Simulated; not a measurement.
# Stack of 1T-PtSeTe under silicene, unshifted in a perpendicular field, part 4 of 4

Wanted: the out-of-plane response of the stack of 1T-PtSeTe under silicene, unshifted. A positive field points along +c.

Plane-wave DFT, PBE-D3(BJ), built-in PAW (the session's first sound run).

So far. Step 13 (With spin-orbit coupling): The work function of the upper face is 4.70 eV. Step 14 (With spin-orbit coupling, field -0.2 V/Å): The dipole is -0.140 e·Å.

## 16. The same run with other settings

This step: plane-wave DFT, PBE-D3(BJ), built-in PAW.

An input spoilt on purpose, to show how the run answers: it repeats the earlier run at 0.1 V/Å with scf.occupations from method: fermi_dirac, width: 0.05 to method: fermi_dirac, width: 2.0, and scf.max_iter set to 80.

The input, input.yaml:

```yaml
crystal:
  lattice:
    - [3.8499286648, 0.0, 0.0]
    - [-1.9249643324, 3.3341360265, 0.0]
    - [0.0, 0.0, 24.2001497439]
  atoms:
    - { symbol: Te, position: [0.6666666667, 0.3333333333, 0.3718985252] }
    - { symbol: Pt, position: [0.0, 0.0, 0.4313121038] }
    - { symbol: Se, position: [0.3333333333, 0.6666666667, 0.4846545361] }
    - { symbol: Si, position: [0.6666666667, 0.3333333333, 0.6070039226] }
    - { symbol: Si, position: [0.3333333333, 0.6666666667, 0.6281014748] }
kpoints:
  mp_grid: { grid: [12, 12, 1] }
  band_path:
    path: [[0, 0, 0], [0.5, 0, 0], [0.33333333, 0.33333333, 0], [0, 0, 0]]
    npoints: 16
hamiltonian:
  xc: pbe
  dispersion: d3bj
scf:
  occupations: { method: fermi_dirac, width: 2.0 }
  convergence: { dr2_threshold: 1.0e-10 }
  max_iter: 80
efield:
  axis: 3
  dipole_correction: true
  ramp_position: 0.97
  ramp_width: 0.06
  amplitude: 0.1
output:
  write_potential: true
  write_density: true
  volumetric_format: npy
```

Command:

```
$ dft run input.yaml --threads 4 --pin off --max-ram 6144MiB --backend cpu --events-out ev --progress --plain --runs-dir out
```

Numbers of over 12 decimals in the logs are rounded to 6 here.

Log:

```text
band count auto-derived: 158 (N_el = 58.0; filled up to band 29; 35 by the electrons, moments and atoms)
[...]
Crystal: 5 atoms, lattice volume = 310.638 Å³
Basis set: ecut = 420 eV, 6057 PW (Γ)
Bands: 158, of which v1, the nominal top of the filled ones, is band 29 counted from 1 (28 counted from 0)
Symmetry: 6 space group operations
[...]
k-points: 19 of 144 (time reversal used)
[...]
SCF iter   1: F=—  HF=-26266.061755 eV  |F-HF|=—  |Δ(HF+E_count)|=         —  Δρ=5.05e-2  dr2=6.63e1  ethr=3.10e-3  p=0.063 e·Å  D=3.65e-2 V/Å  ΔV_dip=-0.88 eV  dr2_dipole=1.38e1  V_vac-E_F(+/−)=5.63/4.30 eV  ⟨swp⟩=8.2  Hψ=16124  notcnv=0
[...]
SCF iter  11: F=-26262.801945 eV  HF=-26262.801945 eV  |F-HF|=3.64e-12  |Δ(HF+E_count)|=   2.96e-8  Δρ=9.84e-8  dr2=4.12e-11  ethr=1.00e-12  p=0.099 e·Å  D=5.78e-2 V/Å  ΔV_dip=-1.40 eV  dr2_dipole=1.97e-12  V_vac-E_F(+/−)=9.12/8.32 eV  ⟨swp⟩=14.6  Hψ=14369  notcnv=0
WARN: efield: at this solve's end the planar-averaged density reaches 6.03e-4 e/Å³ inside the ramp window [0.9287, 0.0713] (bound 1e-5 e/Å³); the window's nearer edge stands 7.27 Å from this solve's nearest atom along the axis. Its free energy, forces, stress, dipole, levels and responses can be off, and this figure does not tell by how much. The cell may have no vacuum along `efield.axis`. A short vacuum, a low `basis.ecutwfc` or `basis.ecutrho_ratio` and negative occupations (`scf.occupations.method`) can put density there. See the manual's quickstart, § The vacuum guard
SCF 1 converged in 11 iterations: F = -26262.801945 eV  dr2 = 4.12e-11
[...]
WARN: The input density's exchange-correlation potential varies sharply where the density is thin. Do not read a vacuum level from v_tot or v_xc, or from such a field of the output density. On a cell that repeats whose density bears no net charge and no dipole along the vacuum's axis use v_es (v_loc + v_h of the components); under efield.dipole_correction with no amplitude use v_es + v_field, which holds any external [...]
SCF converged after 11 iterations
Free energy (F): -26262.801945 eV
[...]
Internal energy: -26225.636043 eV  (E = F + TS)
E sigma→0 (E₀):  -26244.218994 eV
Entropy (-TS):   -37.165902 eV (-7433.180 meV/atom)
Fermi energy:    -1.308769 eV
Dipole field:    D = 0.057816 V/Å  (p = 0.099253 e·Å, saw-weighted, corrected)
Work function:   not extracted (applied field tilts the vacuum); planar V_es + V_field profile in the machine report
[...]
Vacuum region:   at the solve's end the planar-averaged density reaches 6.03e-4 e/Å³ inside the ramp window [0.9287, 0.0713] (bound 1e-5 e/Å³)
[...]
--- Band table (eV; the first three rows and the last of 19) ---
  k-point 0: bands = [... 25 lower, -2.4382, -2.2660, -2.1681, -2.1681, 0.4154, 0.4154, 0.8960, 1.8256, ... 125 higher]
  k-point 1: bands = [... 25 lower, -2.5387, -2.5294, -2.2665, -2.0606, -0.1457, 0.2922, 1.2992, 2.0277, ... 125 higher]
  k-point 2: bands = [... 25 lower, -2.8703, -2.8124, -2.5026, -1.9387, -0.9890, 0.0768, 1.1471, 2.1894, ... 125 higher]
  k-point 18: bands = [... 25 lower, -4.6243, -3.9619, -3.9254, -1.5793, -1.5050, -0.4082, -0.0473, 2.3762, ... 125 higher]
```

Wall time 2.6 min (4 threads of Arm Neoverse V1, shared host); peak memory 1.9 GiB.

| quantity | this run | earlier run | difference |
| --- | --- | --- | --- |
| dipole along the normal (e·Å) | 0.09925 | 0.05090 | 0.048 |
| gap along the path (eV) | 0.07439 | 0.1659 | -0.092 |
| smallest direct gap along the path (eV) | 0.07439 | 0.1659 | -0.092 |

What moves beyond 0.01 in its unit (for the dipole 0.5 % and 5e-5 e·Å): dipole along the normal (+0.0484 e·Å), gap along the path (-0.0915 eV) and smallest direct gap along the path (-0.0915 eV).

With this change the program also warns of density in the ramp of the sawtooth; these numbers are not the system's.

## 17. The same run with other settings: hamiltonian.xc = "pbesol"

This step: plane-wave DFT, PBE-D3(BJ), built-in PAW, but for the change named below.

Another changed input: it repeats the earlier run at 0.1 V/Å with hamiltonian.xc from pbe to pbesol.

input.yaml: that of step 16 with these lines changed.

```diff
@@ -17,8 +17,7 @@
 hamiltonian:
-  xc: pbe
+  xc: pbesol
   dispersion: d3bj
 scf:
-  occupations: { method: fermi_dirac, width: 2.0 }
+  occupations: { method: fermi_dirac, width: 0.05 }
   convergence: { dr2_threshold: 1.0e-10 }
-  max_iter: 80
 efield:
```

Log:

```text
[...]
Crystal: 5 atoms, lattice volume = 310.638 Å³
Basis set: ecut = 420 eV, 6057 PW (Γ)
Bands: 35, of which v1, the nominal top of the filled ones, is band 29 counted from 1 (28 counted from 0)
Symmetry: 6 space group operations
[...]
k-points: 19 of 144 (time reversal used)
[...]
SCF iter   1: F=—  HF=-25954.634635 eV  |F-HF|=—  |Δ(HF+E_count)|=         —  Δρ=3.77e-2  dr2=5.75e0  ethr=3.10e-3  p=0.063 e·Å  D=3.65e-2 V/Å  ΔV_dip=-0.88 eV  dr2_dipole=3.34e-1  V_vac-E_F(+/−)=6.11/4.78 eV  ⟨swp⟩=9.3  Hψ=3248  notcnv=0
[...]
SCF iter  13: F=-25953.546432 eV  HF=-25953.546432 eV  |F-HF|=6.55e-11  |Δ(HF+E_count)|=   1.04e-9  Δρ=7.10e-8  dr2=2.80e-11  ethr=1.00e-12  p=0.052 e·Å  D=3.04e-2 V/Å  ΔV_dip=-0.74 eV  dr2_dipole=4.68e-13  V_vac-E_F(+/−)=5.43/3.96 eV  ⟨swp⟩=7.9  Hψ=1765  notcnv=0
SCF 1 converged in 13 iterations: F = -25953.546432 eV  dr2 = 2.80e-11
[...]
SCF converged after 13 iterations
Free energy (F): -25953.546432 eV
[...]
Internal energy: -25953.542643 eV  (E = F + TS)
E sigma→0 (E₀):  -25953.544538 eV
Entropy (-TS):   -0.003789 eV (-0.758 meV/atom)
Fermi energy:    0.501630 eV
Dipole field:    D = 0.030445 V/Å  (p = 0.052265 e·Å, saw-weighted, corrected)
Work function:   not extracted (applied field tilts the vacuum); planar V_es + V_field profile in the machine report
[...]
--- Band table (eV; the first three rows and the last of 19) ---
  k-point 0: bands = [... 25 lower, -0.5388, -0.0846, 0.2330, 0.2330, 2.5835, 2.9405, 2.9405, 3.5613, ... 2 higher]
  k-point 1: bands = [... 25 lower, -0.6859, -0.1581, 0.2031, 0.2397, 2.3553, 2.8141, 2.9735, 3.6605, ... 2 higher]
  k-point 2: bands = [... 25 lower, -1.0235, -0.3831, 0.0535, 0.3299, 1.4839, 2.5904, 2.7540, 3.7830, ... 2 higher]
  k-point 18: bands = [... 25 lower, -2.1249, -1.2220, -1.1748, 0.3508, 0.5169, 1.5221, 2.2851, 4.1960, ... 2 higher]
```

Elapsed: 20 s, on 4 threads; peak memory 0.72 GiB; 64 s of CPU time.

This step gave:

```
energy at zero smearing            : -25953.5445 eV
dipole along the normal            : 0.05227 e·Å
gap along the path                 : 0.1473 eV
smallest direct gap along the path : 0.1661 eV
gap, the smaller of path and mesh  : 0.1473 eV
```

The electronic bands at the labelled points (eV, zero at the Fermi level of the run, which the smearing sets inside the gap):

| point | band 26 | band 27 | band 28 | band 29 | band 30 | band 31 | band 32 | band 33 |
| --- | --- | --- | --- | --- | --- | --- | --- | --- |
| Γ | -1.04 | -0.59 | -0.27 | -0.27 | 2.08 | 2.44 | 2.44 | 3.06 |
| halfway | -1.89 | -1.23 | -0.80 | -0.49 | 0.83 | 1.80 | 1.98 | 2.78 |
| M | -2.50 | -2.23 | -2.13 | -0.57 | 0.51 | 1.25 | 1.93 | 2.05 |
| halfway | -2.76 | -1.94 | -1.70 | -0.35 | 0.43 | 1.17 | 1.92 | 3.00 |
| K | -2.63 | -1.72 | -1.68 | -0.15 | 0.02 | 1.02 | 1.78 | 3.69 |
| halfway | -2.22 | -1.42 | -1.26 | -0.28 | 0.95 | 1.33 | 2.53 | 3.51 |
| Γ | -1.04 | -0.59 | -0.27 | -0.27 | 2.08 | 2.44 | 2.44 | 3.06 |

| quantity | this run | earlier run | difference |
| --- | --- | --- | --- |
| dipole along the normal (e·Å) | 0.05227 | 0.05090 | 0.0014 |
| gap along the path (eV) | 0.1473 | 0.1659 | -0.019 |
| smallest direct gap along the path (eV) | 0.1661 | 0.1659 | 1.4e-4 |

What moves beyond 0.01 in its unit (for the dipole 0.5 % and 5e-5 e·Å): dipole along the normal (+0.00137 e·Å) and gap along the path (-0.0186 eV).

## 18. What came out

```json
{
 "gap without field": "0.156 eV",
 "ionisation energy, upper face": "4.89 eV",
 "electron affinity, upper face": "4.73 eV",
 "step between the vacuum levels": "0.165 eV",
 "equivalent conductor thickness, atoms held": "8.82 Å",
 "equivalent conductor thickness, atoms relaxed": "8.83 Å",
 "largest split over 2k that stays linear in k at -0.2 V/Å": "0.617 eV Å"
}
```

In words: The induced dipole equals that of a perfect conductor 8.82 Å thick, while the outer atoms lie 6.20 Å apart; an out-of-plane ε follows only once a thickness t is chosen, by 1 − 1/ε = 8.82 Å / t. The two faces differ: the vacuum level above lies 0.16 eV higher than the one below. The gap goes from 0.16 eV to 0.15 eV at 0.35 V/Å. Semilocal functionals give gaps that are too small, and excitons are not included. The field series itself is without spin-orbit coupling.

[Logs are printed without paths, hosts, clocks, repeated set-up lines and the standing remarks that a program may print on its own settings, such as how far it seeks lower states.]

[Hosts, paths, dates, database ids (printed as entryN), source tags and the programs' standing remarks are cut or masked in the printed files.]

[Maps of the electrostatic potential energy from the program leave out the sawtooth potential of an applied field or a dipole correction, so their vacuum need not be flat; planar profiles and work functions include it.]
